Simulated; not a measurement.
## armchair VS2 nanoribbon (N = 7, bare edges): bands by functional and under strain

Wanted: the relaxed geometry and the bands of the armchair VS2 nanoribbon (N = 7, bare edges).

Main program and level: unnamed code; DFT PBE, plane waves, PAW; relaxation of a wire's period, in the first sound run; inputs show where later runs differ.

**1. The starting structure**

The cell holds 21 atoms: 7 V and 14 S. Its edges and angles: a = 16.510 Å, b = 9.980 Å, c = 5.491 Å, α = 90.0°, β = 90.0°, γ = 90.0°. Vacuum lies along a and b. The structure's axis is c.

**2. Relaxation of atoms and period**

Band widths follow the bond lengths, so the wire is relaxed first. The atoms and the third cell vector are free; the box across stays fixed as vacuum. Moments are seeded so that a magnetic state can form if it lies lower. A Fermi-Dirac smearing is set since the result may be a metal. The pressure printed is a third of the stress's trace over the whole box, vacuum included; only the stress along the axis is relaxed.

Input file input.yaml:

```yaml
crystal:
  lattice:
    - [16.51, 0.0, 0.0]
    - [0.0, 9.98, 0.0]
    - [0.0, 0.0, 5.49060106]
  atoms:
    - { symbol: V, position: [0.211992732, 0.5, 0.0], spin: 0.3 }
    - { symbol: V, position: [0.403997577, 0.5, 0.0] }
    - { symbol: V, position: [0.596002423, 0.5, 0.0] }
    - { symbol: V, position: [0.788007268, 0.5, 0.0], spin: 0.3 }
    - { symbol: S, position: [0.211992732, 0.649298597, 0.333333333] }
    - { symbol: S, position: [0.211992732, 0.350701403, 0.333333333] }
    - { symbol: S, position: [0.403997577, 0.649298597, 0.333333333] }
    - { symbol: S, position: [0.403997577, 0.350701403, 0.333333333] }
    - { symbol: S, position: [0.596002423, 0.649298597, 0.333333333] }
    - { symbol: S, position: [0.596002423, 0.350701403, 0.333333333] }
    - { symbol: S, position: [0.788007268, 0.649298597, 0.333333333] }
    - { symbol: S, position: [0.788007268, 0.350701403, 0.333333333] }
    - { symbol: V, position: [0.307995154, 0.5, 0.5] }
    - { symbol: V, position: [0.5, 0.5, 0.5] }
    - { symbol: V, position: [0.692004846, 0.5, 0.5] }
    - { symbol: S, position: [0.307995154, 0.649298597, 0.833333333] }
    - { symbol: S, position: [0.307995154, 0.350701403, 0.833333333] }
    - { symbol: S, position: [0.5, 0.649298597, 0.833333333] }
    - { symbol: S, position: [0.5, 0.350701403, 0.833333333] }
    - { symbol: S, position: [0.692004846, 0.649298597, 0.833333333] }
    - { symbol: S, position: [0.692004846, 0.350701403, 0.833333333] }
magnetization:
  spin_polarized: true
kpoints:
  mp_grid: { grid: [1, 1, 15] }
scf:
  occupations: { method: fermi_dirac, width: 0.05 }
hamiltonian:
  xc: pbe
relax:
  cell: { fix: [a, b, alpha, beta, gamma] }
  max_steps: 60
```

Run with:

```
$ dft run input.yaml --threads 4 --pin off --max-ram 16384MiB --backend cpu --events-out ev --progress --plain --runs-dir out
```

Numbers of over 12 decimals in the logs are rounded to 6 here.

The program printed:

```text
Engine: dft, aarch64-unknown-linux-gnu
Pseudopotentials: kind: paw
Pseudopotential: V, paw, valence charge 13, recommended cutoff 420 eV (normal), V.paw
Pseudopotential: S, paw, valence charge 6, recommended cutoff 420 eV (normal), S.paw
Functional definition: PBE
  parameter kappa = 0.804
  parameter beta = 0.066725
  exchange = pbe_x(kappa = kappa, mu = beta*pi^2/3)
  correlation = pbe_c(beta = beta)
Crystal: 21 atoms, lattice volume = 904.685 Å³
Basis set: ecut = 420 eV, 17641 PW (Γ), exchange–correlation on 240×144×80 points (8 copies of the dense FFT grid, shifted against one another)
Bands: 109, of which v1, the nominal top of the filled ones, is band 88 counted from 1 (87 counted from 0)
Symmetry: 4 space group operations
Space group: Pmm2 (ITA 25), of the structure as read, at distance tolerance 9.7e-5 Å
Magnetic group: BNS 25.57 (UNI 155), of the structure as read, at distance tolerance 9.7e-5 Å
k-points: 8 of 15 (time reversal used)
Non-local potential: V, projectors of the file, l = 0: 3, l = 1: 2, l = 2: 3, l = 3: 1
Non-local potential: S, projectors of the file, l = 0: 2, l = 1: 2, l = 2: 2
PAW form: soft (Blöchl's): semilocal exchange-correlation on the pseudo side does not see the compensation charge
PAW one-centre angular grid: V, 590 points (default); XC on 64 Gauss nodes
PAW one-centre angular grid: S, 110 points (default); XC on 64 Gauss nodes
Initial density: superposition of atomic densities (neutral atoms: chi_scale 0, normalization atom)
Starting moments: Σ|m| = 0.6 μB on 2 of 21 sites
Initial wavefunctions: pseudopotential atomic-orbital guess
Functional: x = pbe(κ = 0.804, μ = 0.219515), c = pbe(β = 0.066725)
SCF iter   1: F=—  HF=-33035.232610 eV  |F-HF|=—  |Δ(HF+E_count)|=         —  Δρ=2.08e-2 (↑2.08e-2 ↓1.93e-2)  dr2=4.30e1  dr2_m=1.44e-2  M=0.288 μB ∫|m|=0.612 μB  β_m=0.30  ethr=3.10e-3  ⟨swp⟩=7.0  Hψ=7136  notcnv=0
Mixer restart at iter 1: flushing history
preconditioner: auto → LDOS  [metal: Δε(μ)=0.005 eV  Ē_g=6.694 eV  σ=0.050 eV  W_gap=0.02  n_scr=142 (ndim 8)  ℏωp=13.5 eV  f_vac=0.496  D(μ)=22.95/eV (n_scr^D=142)]
spin=Collinear: LDOS preconditioning applied to the charge; magnetization (m = ρ↑ − ρ↓) channel mixes plain (no charge-response kernel on spin).
SCF iter   2: F=—  HF=-33029.544507 eV  |F-HF|=—  |Δ(HF+E_count)|=    5.69e0  Δρ=1.08e-2 (↑1.08e-2 ↓1.06e-2)  dr2=1.53e1  dr2_m=4.13e-3  M=0.356 μB ∫|m|=0.699 μB  β_m=0.43  ethr=3.10e-3  ⟨swp⟩=3.0  Hψ=3050  notcnv=0  defer=126
SCF iter   3: F=—  HF=-33027.654010 eV  |F-HF|=—  |Δ(HF+E_count)|=    1.89e0  Δρ=3.79e-3 (↑3.73e-3 ↓3.79e-3)  dr2=7.38e-1  dr2_m=7.33e-3  M=0.460 μB ∫|m|=0.908 μB  β_m=0.52  ethr=3.10e-3  ⟨swp⟩=2.9  Hψ=2730  notcnv=0  defer=126
SCF iter   4: F=—  HF=-33027.688035 eV  |F-HF|=—  |Δ(HF+E_count)|=   3.40e-2  Δρ=2.29e-3 (↑2.29e-3 ↓2.18e-3)  dr2=2.39e-1  dr2_m=9.93e-3  M=0.487 μB ∫|m|=1.160 μB  β_m=0.76  ethr=4.21e-4  ⟨swp⟩=3.7  Hψ=2540  notcnv=0  defer=75
SCF iter   5: F=—  HF=-33028.089004 eV  |F-HF|=—  |Δ(HF+E_count)|=         —  Δρ=1.12e-2 (↑1.12e-2 ↓9.84e-3)  dr2=2.74e-1  dr2_m=8.84e-1  M=1.670 μB ∫|m|=3.389 μB  β_m=1.00  ethr=1.37e-4  ⟨swp⟩=2.2  Hψ=2409  notcnv=0  defer=75  κ⁻¹=9.0e-4(r=3)
SCF iter   6: F=—  HF=-33027.981949 eV  |F-HF|=—  |Δ(HF+E_count)|=         —  Δρ=6.84e-3 (↑6.84e-3 ↓3.05e-3)  dr2=3.81e-1  dr2_m=1.85e-1  M=0.695 μB ∫|m|=5.377 μB  β_m=0.76  ethr=2.86e-5  ⟨swp⟩=3.0  Hψ=3648  notcnv=0  defer=75
SCF iter   7: F=—  HF=-33028.007252 eV  |F-HF|=—  |Δ(HF+E_count)|=   2.53e-2  Δρ=2.76e-3 (↑2.76e-3 ↓2.42e-3)  dr2=3.18e-2  dr2_m=5.04e-2  M=0.160 μB ∫|m|=6.117 μB  β_m=0.88  ethr=2.86e-5  ⟨swp⟩=2.6  Hψ=3776  notcnv=0  defer=75
SCF iter   8: F=—  HF=-33028.111156 eV  |F-HF|=—  |Δ(HF+E_count)|=         —  Δρ=4.89e-3 (↑4.60e-3 ↓4.89e-3)  dr2=3.74e-2  dr2_m=1.81e-1  M=-1.002 μB ∫|m|=7.522 μB  β_m=0.88  ethr=1.82e-5  ⟨swp⟩=2.0  Hψ=3144  notcnv=0  defer=100
SCF iter   9: F=—  HF=-33028.121298 eV  |F-HF|=—  |Δ(HF+E_count)|=   1.01e-2  Δρ=2.70e-3 (↑2.35e-3 ↓2.70e-3)  dr2=1.28e-2  dr2_m=5.03e-2  M=-1.469 μB ∫|m|=8.259 μB  β_m=0.94  ethr=1.82e-5  ⟨swp⟩=2.1  Hψ=3193  notcnv=0  defer=105
SCF iter  10: F=—  HF=-33028.132691 eV  |F-HF|=—  |Δ(HF+E_count)|=   1.14e-2  Δρ=9.56e-4 (↑9.56e-4 ↓6.97e-4)  dr2=1.89e-2  dr2_m=3.43e-3  M=-1.876 μB ∫|m|=8.834 μB  β_m=0.86  ethr=7.33e-6  ⟨swp⟩=2.5  Hψ=3501  notcnv=0  defer=105
SCF iter  11: F=—  HF=-33028.130227 eV  |F-HF|=—  |Δ(HF+E_count)|=   2.46e-3  Δρ=4.78e-4 (↑4.78e-4 ↓3.93e-4)  dr2=3.73e-3  dr2_m=1.11e-3  M=-1.896 μB ∫|m|=8.842 μB  β_m=0.89  ethr=7.33e-6  ⟨swp⟩=2.4  Hψ=3181  notcnv=0  defer=77
SCF iter  12: F=—  HF=-33028.130286 eV  |F-HF|=—  |Δ(HF+E_count)|=   5.95e-5  Δρ=3.63e-4 (↑3.63e-4 ↓2.54e-4)  dr2=2.01e-3  dr2_m=6.80e-4  M=-1.928 μB ∫|m|=8.827 μB  β_m=0.95  ethr=2.13e-6  ⟨swp⟩=2.0  Hψ=2886  notcnv=0  defer=78
SCF iter  13: F=—  HF=-33028.130525 eV  |F-HF|=—  |Δ(HF+E_count)|=   2.39e-4  Δρ=1.46e-4 (↑1.46e-4 ↓1.46e-4)  dr2=9.61e-4  dr2_m=7.29e-5  M=-1.985 μB ∫|m|=8.890 μB  β_m=0.84  ethr=1.15e-6  ⟨swp⟩=2.0  Hψ=2869  notcnv=0  defer=79
SCF iter  14: F=—  HF=-33028.130485 eV  |F-HF|=—  |Δ(HF+E_count)|=   4.05e-5  Δρ=1.56e-4 (↑8.77e-5 ↓1.56e-4)  dr2=2.07e-4  dr2_m=9.18e-5  M=-2.002 μB ∫|m|=8.904 μB  β_m=0.74  ethr=5.49e-7  ⟨swp⟩=2.0  Hψ=2684  notcnv=0  defer=78
SCF iter  15: F=—  HF=-33028.130475 eV  |F-HF|=—  |Δ(HF+E_count)|=   1.01e-5  Δρ=4.54e-5 (↑4.54e-5 ↓3.06e-5)  dr2=2.16e-5  dr2_m=8.41e-6  M=-1.998 μB ∫|m|=8.898 μB  β_m=0.85  ethr=1.18e-7  ⟨swp⟩=2.5  Hψ=3313  notcnv=0  defer=78
SCF iter  16: F=—  HF=-33028.130500 eV  |F-HF|=—  |Δ(HF+E_count)|=   2.53e-5  Δρ=2.89e-5 (↑2.89e-5 ↓2.00e-5)  dr2=3.35e-6  dr2_m=4.15e-6  M=-1.998 μB ∫|m|=8.894 μB  β_m=0.87  ethr=1.24e-8  ⟨swp⟩=2.1  Hψ=3109  notcnv=0  defer=78
SCF iter  17: F=—  HF=-33028.130502 eV  |F-HF|=—  |Δ(HF+E_count)|=   2.05e-6  Δρ=1.04e-5 (↑1.04e-5 ↓5.05e-6)  dr2=1.15e-6  dr2_m=2.91e-7  M=-2.002 μB ∫|m|=8.899 μB  β_m=0.94  ethr=1.91e-9  ⟨swp⟩=3.0  Hψ=3304  notcnv=0  defer=78
SCF iter  18: F=—  HF=-33028.130503 eV  |F-HF|=—  |Δ(HF+E_count)|=   6.38e-7  Δρ=5.72e-6 (↑5.72e-6 ↓3.12e-6)  dr2=5.24e-7  dr2_m=7.12e-8  M=-2.002 μB ∫|m|=8.899 μB  β_m=0.85  ethr=6.57e-10  ⟨swp⟩=2.2  Hψ=3132  notcnv=0  defer=78
SCF iter  19: F=—  HF=-33028.130503 eV  |F-HF|=—  |Δ(HF+E_count)|=   1.46e-7  Δρ=2.11e-6 (↑2.11e-6 ↓1.43e-6)  dr2=4.91e-8  dr2_m=1.50e-8  M=-2.003 μB ∫|m|=8.900 μB  β_m=0.90  ethr=3.00e-10  ⟨swp⟩=2.0  Hψ=3064  notcnv=0  defer=78
[...]
eigensolver tolerance schedule: the retry pair's looser diagonalisation over-reported the residual by 31497.72 of it (diagonalisation noise at an unbounded share of the residual, at the tolerance the schedule requests for it); recorded, not acted on — ethr = c·dr2/N_el stays at c = 1.0e-1
preconditioner: auto → LDOS  [metal: Δε(μ)=0.036 eV  Ē_g=6.460 eV  σ=0.050 eV  W_gap=0.18  n_scr=104 (ndim 8)  ℏωp=13.5 eV  f_vac=0.527  D(μ)=8.32/eV (n_scr^D=24)]
spin=Collinear: LDOS preconditioning applied to the charge; magnetization (m = ρ↑ − ρ↓) channel mixes plain (no charge-response kernel on spin).
SCF iter   2: F=—  HF=-33029.054334 eV  |F-HF|=—  |Δ(HF+E_count)|=   2.55e-5  Δρ=2.25e-6 (↑2.14e-6 ↓2.25e-6)  dr2=1.86e-7  dr2_m=1.53e-9  M=-2.058 μB ∫|m|=3.539 μB  β_m=0.47  ethr=6.84e-11  ⟨swp⟩=4.0  Hψ=5526  notcnv=0
SCF iter   3: F=—  HF=-33029.054334 eV  |F-HF|=—  |Δ(HF+E_count)|=   1.06e-8  Δρ=1.12e-6 (↑1.12e-6 ↓1.06e-6)  dr2=2.13e-8  dr2_m=1.14e-9  M=-2.058 μB ∫|m|=3.539 μB  β_m=0.63  ethr=6.84e-11  ⟨swp⟩=2.0  Hψ=2379  notcnv=0
SCF iter   4: F=—  HF=-33029.054334 eV  |F-HF|=—  |Δ(HF+E_count)|=   1.13e-8  Δρ=5.76e-7 (↑3.67e-7 ↓5.76e-7)  dr2=6.83e-9  dr2_m=6.87e-10  M=-2.058 μB ∫|m|=3.539 μB  β_m=0.63  ethr=1.22e-11  ⟨swp⟩=2.4  Hψ=2707  notcnv=0
SCF iter   5: F=—  HF=-33029.054334 eV  |F-HF|=—  |Δ(HF+E_count)|=  3.93e-10  Δρ=2.94e-7 (↑2.32e-7 ↓2.94e-7)  dr2=2.06e-10  dr2_m=5.20e-10  M=-2.058 μB ∫|m|=3.539 μB  β_m=0.81  ethr=3.90e-12  ⟨swp⟩=2.0  Hψ=2145  notcnv=0
SCF iter   6: F=—  HF=-33029.054334 eV  |F-HF|=—  |Δ(HF+E_count)|=  4.44e-10  Δρ=2.30e-7 (↑2.30e-7 ↓2.19e-7)  dr2=1.65e-10  dr2_m=3.91e-10  M=-2.058 μB ∫|m|=3.539 μB  β_m=0.91  ethr=1.00e-12  ⟨swp⟩=2.3  Hψ=2395  notcnv=0
SCF iter   7: F=-33029.054334 eV  HF=-33029.054334 eV  |F-HF|=7.28e-12  |Δ(HF+E_count)|=  5.02e-10  Δρ=1.68e-7 (↑1.54e-7 ↓1.68e-7)  dr2=9.06e-11  dr2_m=2.01e-10  M=-2.058 μB ∫|m|=3.539 μB  ethr=1.00e-12  ⟨swp⟩=3.0  Hψ=5918  notcnv=0
SCF 10 converged in 7 iterations: F = -33029.054334 eV  dr2 = 9.06e-11
  greatest PAW one-centre occupation: 1.000 electrons in one spin orbital (limit 2), on the V atom at site 12 (counted from 0), in its partial waves of l = 0
relax step  10: F+E_penalty+E_count = -33029.05433449 eV  Δ(F+E_penalty+E_count) = +4.585e-4 eV  max|allowed force component| = 9.602e-3 eV/Å  Δτ_max = 0.0000 Å  P = +0.027 GPa  Ω = 897.401 Å³  fix = [a, b, alpha, beta, gamma]  reactions: a +0.006, b +0.069 GPa  stress off target by 4.83e-3 GPa on what of the cell is left free  SCF on the basis re-selected at this cell (its energy is not comparable with the rows above)  (7 SCF iters)
basis re-selected at this cell: Δ(F+E_penalty+E_count) = +4.585e-4 eV, ΔP = +0.001 GPa vs the last step (what re-selecting the basis moved, of the pressure what is left beyond the Pulay correction that the steps carried, after the strain that the cell walked since its last selection, with what the two solves' SCF thresholds leave and, on support functions, any second-order correction that the steps lacked; it is no m [...]
SCF converged after 7 iterations
Magnetization: -2.0581 μB (86.4710 up, 88.5290 down)
Absolute magnetization: 3.5374 μB (∫|ρ↑−ρ↓|, with the PAW one-centre terms)
Spin contamination: 0.3691 ħ² per cell (⟨S²⟩ above its minimum at these occupations)
Per-site moments (μB) at R_I (Å): [(0.169522, 0.916206), (-0.145209, 0.961675), (-0.145209, 0.961675), (0.169522, 0.916206), (-0.309745, 0.937911), (-0.309745, 0.937911), (-0.006206, 0.956663), (-0.006206, 0.956663), (-0.006206, 0.956663), (-0.006206, 0.956663), (-0.309745, 0.937911), (-0.309745, 0.937911), (0.089378, 0.956663), (-0.153882, 0.966110), (0.089378, 0.956663), (-0.015448, 0.916206), (-0.015448, 0.916206), (0.00399843, 0.966110), (0.00399843, 0.966110), (-0.015448, 0.916206), (-0.015448, 0.916206)]
Free energy (F): -33029.054334 eV
Harris-Foulkes:  -33029.054334 eV  (|F-HF|=7.28e-12)
Internal energy: -33028.982156 eV  (E = F + TS)
E sigma→0 (E₀):  -33029.018245 eV
Entropy (-TS):   -0.072178 eV (-3.437 meV/atom)
Fermi energy:    0.469843 eV
--- Per-component energies (eV) ---
  E_band       = -3032.723675
  E_kinetic    = 3844.419976
  E_local      = -51087.439463  (includes V_loc(G=0)·N_el)
  E_nonlocal   = 73.336446
  E_hartree    = 23979.669175
  E_xc         = -2269.114586
  E_vxc        = -2376.420839  (∫ρ·V_xc dr)
  E_paw        = -16188.451132  (= ΣΔE_a)
  E_vpaw       = -1445.959124  (= ΣTr[D̂ρ^β])
  E_aug_tail   = 0.001877  (compensation charges beyond the density's cutoff)
  E_ewald      = 8618.595551
  E_smearing   = -0.072178  (= −TS)
  E_closure    = -0.000000  (closes the sum)
  Σ components = -33029.054334   (vs F -33029.054334, Δ=0.00e0)
--- Forces (eV/Å), atoms counted from 1 ---
  atom   1  V      0.00307653     0.00000000    -0.00960237
  atom   2  V      0.00031606     0.00000000     0.00225747
  atom   3  V     -0.00031606     0.00000000     0.00225747
  atom   4  V     -0.00307653     0.00000000    -0.00960237
  atom   5  S     -0.00158008     0.00237242    -0.00091737
  atom   6  S     -0.00158008    -0.00237242    -0.00091737
  atom   7  S      0.00003328     0.00094023     0.00147506
  atom   8  S      0.00003328    -0.00094023     0.00147506
  atom   9  S     -0.00003328     0.00094023     0.00147506
  atom  10  S     -0.00003328    -0.00094023     0.00147506
  atom  11  S      0.00158008     0.00237242    -0.00091737
  atom  12  S      0.00158008    -0.00237242    -0.00091737
  atom  13  V     -0.00293542     0.00000000     0.00618939
  atom  14  V      0.00000000     0.00000000    -0.00373590
  atom  15  V      0.00293542     0.00000000     0.00618939
  atom  16  S     -0.00021224    -0.00136714     0.00206141
  atom  17  S     -0.00021224     0.00136714     0.00206141
  atom  18  S      0.00000000     0.00005804    -0.00221513
  atom  19  S      0.00000000    -0.00005804    -0.00221513
  atom  20  S      0.00021224    -0.00136714     0.00206141
  atom  21  S      0.00021224     0.00136714     0.00206141
  max |Σ_I F_I| component: 7.99e-7 eV/Å
--- Stress (GPa, compression-positive) ---
        0.006384       0.000000       0.000000
        0.000000       0.068877       0.000000
        0.000000       0.000000       0.004826
  P = ⅓ Tr σ = 0.0267 GPa (0.267 kbar)
--- Relaxed structure (9 steps of the walk, 9 accepted, 1 SCFs on fresh bases) ---
  F+E_penalty+E_count = -33029.05433449 eV   max|allowed force component| = 9.602e-3 eV/Å   (the final SCF, on the basis selected at the relaxed cell)
  cell:  # Å, volume = 897.4005 Å³
    - [16.51, 0.0, 0.0]
    - [0.0, 9.98, 0.0]
    - [0.0, 0.0, 5.446389]
  atoms:
    - { symbol: V, position: [0.239156, 0.500000, 0.00850933] }
    - { symbol: V, position: [0.402093, 0.500000, 0.00902625] }
    - { symbol: V, position: [0.597907, 0.500000, 0.00902625] }
    - { symbol: V, position: [0.760844, 0.500000, 0.00850933] }
    - { symbol: S, position: [0.205037, 0.635660, 0.327558] }
    - { symbol: S, position: [0.205037, 0.364340, 0.327558] }
    - { symbol: S, position: [0.404573, 0.649378, 0.338037] }
    - { symbol: S, position: [0.404573, 0.350622, 0.338037] }
    - { symbol: S, position: [0.595427, 0.649378, 0.338037] }
    - { symbol: S, position: [0.595427, 0.350622, 0.338037] }
    - { symbol: S, position: [0.794963, 0.635660, 0.327558] }
    - { symbol: S, position: [0.794963, 0.364340, 0.327558] }
    - { symbol: V, position: [0.309127, 0.500000, 0.488663] }
    - { symbol: V, position: [0.500000, 0.500000, 0.513411] }
    - { symbol: V, position: [0.690873, 0.500000, 0.488663] }
    - { symbol: S, position: [0.309433, 0.659941, 0.821337] }
    - { symbol: S, position: [0.309433, 0.340059, 0.821337] }
    - { symbol: S, position: [0.500000, 0.648384, 0.846565] }
    - { symbol: S, position: [0.500000, 0.351616, 0.846565] }
    - { symbol: S, position: [0.690567, 0.659941, 0.821337] }
    - { symbol: S, position: [0.690567, 0.340059, 0.821337] }
```

Elapsed: 15 min, on 4 threads of Arm Neoverse V1, shared host; peak memory 2.7 GiB; 59 min of CPU time.

Step by step:

```csv
step,energy less that of the first step (eV),largest force component (eV/Å),pressure (GPa),volume (Å³)
1,0.0000,1.5144,-0.87,904.69
2,-0.6337,0.7704,-0.36,898.03
3,-0.8370,0.3732,0.15,902.96
4,-0.8951,0.2725,0.04,896.33
5,-0.9167,0.1277,-0.02,896.74
6,-0.9231,0.0707,0.05,897.03
7,-0.9242,0.0103,0.01,897.34
8,-0.9243,0.0106,0.02,897.71
9,-0.9243,0.0096,0.03,897.40
10*,-0.9238,0.0096,0.03,897.40
```

Relaxation steps marked * repeat the geometry before them on a plane-wave basis chosen anew for their cell, so energy and pressure can jump there.

Forces are held to the 4 operations that the run works with; a distortion that breaks them can't arise in this run.

```csv
cell as run,before,after,change
c (Å),5.491,5.446,-0.8 %
```

The atoms that moved most (Å, along periodic axes as changes of fractional coordinates times the final cell, across vacuum about the mean position):

```csv
atom,dx,dy,dz,length
V4,-0.448,0.000,0.046,0.451
V1,0.448,0.000,0.046,0.451
S12,0.115,0.136,-0.031,0.181
S6,-0.115,0.136,-0.031,0.181
S11,0.115,-0.136,-0.031,0.181
S5,-0.115,-0.136,-0.031,0.181
S16,0.024,0.106,-0.065,0.127
S20,-0.024,0.106,-0.065,0.127
```

The relaxed structure:

```cif
data_structure
_symmetry_space_group_name_H-M 'P 1'
_symmetry_Int_Tables_number 1
_cell_length_a 16.5100
_cell_length_b 9.9800
_cell_length_c 5.4464
_cell_angle_alpha 90.000
_cell_angle_beta 90.000
_cell_angle_gamma 90.000
_cell_volume 897.40
loop_
_atom_site_label
_atom_site_type_symbol
_atom_site_fract_x
_atom_site_fract_y
_atom_site_fract_z
_atom_site_occupancy
V1 V 0.23916 0.50000 0.00851 1
V2 V 0.40209 0.50000 0.00903 1
V3 V 0.59791 0.50000 0.00903 1
V4 V 0.76084 0.50000 0.00851 1
S5 S 0.20504 0.63566 0.32756 1
S6 S 0.20504 0.36434 0.32756 1
S7 S 0.40457 0.64938 0.33804 1
S8 S 0.40457 0.35062 0.33804 1
S9 S 0.59543 0.64938 0.33804 1
S10 S 0.59543 0.35062 0.33804 1
S11 S 0.79496 0.63566 0.32756 1
S12 S 0.79496 0.36434 0.32756 1
V13 V 0.30913 0.50000 0.48866 1
V14 V 0.50000 0.50000 0.51341 1
V15 V 0.69087 0.50000 0.48866 1
S16 S 0.30943 0.65994 0.82134 1
S17 S 0.30943 0.34006 0.82134 1
S18 S 0.50000 0.64838 0.84657 1
S19 S 0.50000 0.35162 0.84657 1
S20 S 0.69057 0.65994 0.82134 1
S21 S 0.69057 0.34006 0.82134 1
```

This step gave:

| Quantity | Value |
| --- | --- |
| energy at zero smearing | -33029.0182 eV |
| total moment | -2.058 μB |
| absolute moment | 3.537 μB |
| cell length along the wire | 5.446 Å |

Site moment by atom:

```csv
atom,site moment (μB)
V1,0.170
V2,-0.145
V3,-0.145
V4,0.170
S5,-0.310
S6,-0.310
S7,-0.006
S8,-0.006
S9,-0.006
S10,-0.006
S11,-0.310
S12,-0.310
V13,0.089
V14,-0.154
V15,0.089
S16,-0.015
S17,-0.015
S18,0.004
S19,0.004
S20,-0.015
S21,-0.015
```

The cell's length comes to 5.446 Å with an absolute moment of 3.54 μB a cell.

(Part 1 of 3 ends here.)

[Logs are printed without paths, hosts, clocks, repeated set-up lines and the standing remarks that a program may print on its own settings, such as how far it seeks lower states.]

[Hosts, paths, dates, database ids (printed as entryN), source tags and the programs' standing remarks are cut or masked in the printed files.]
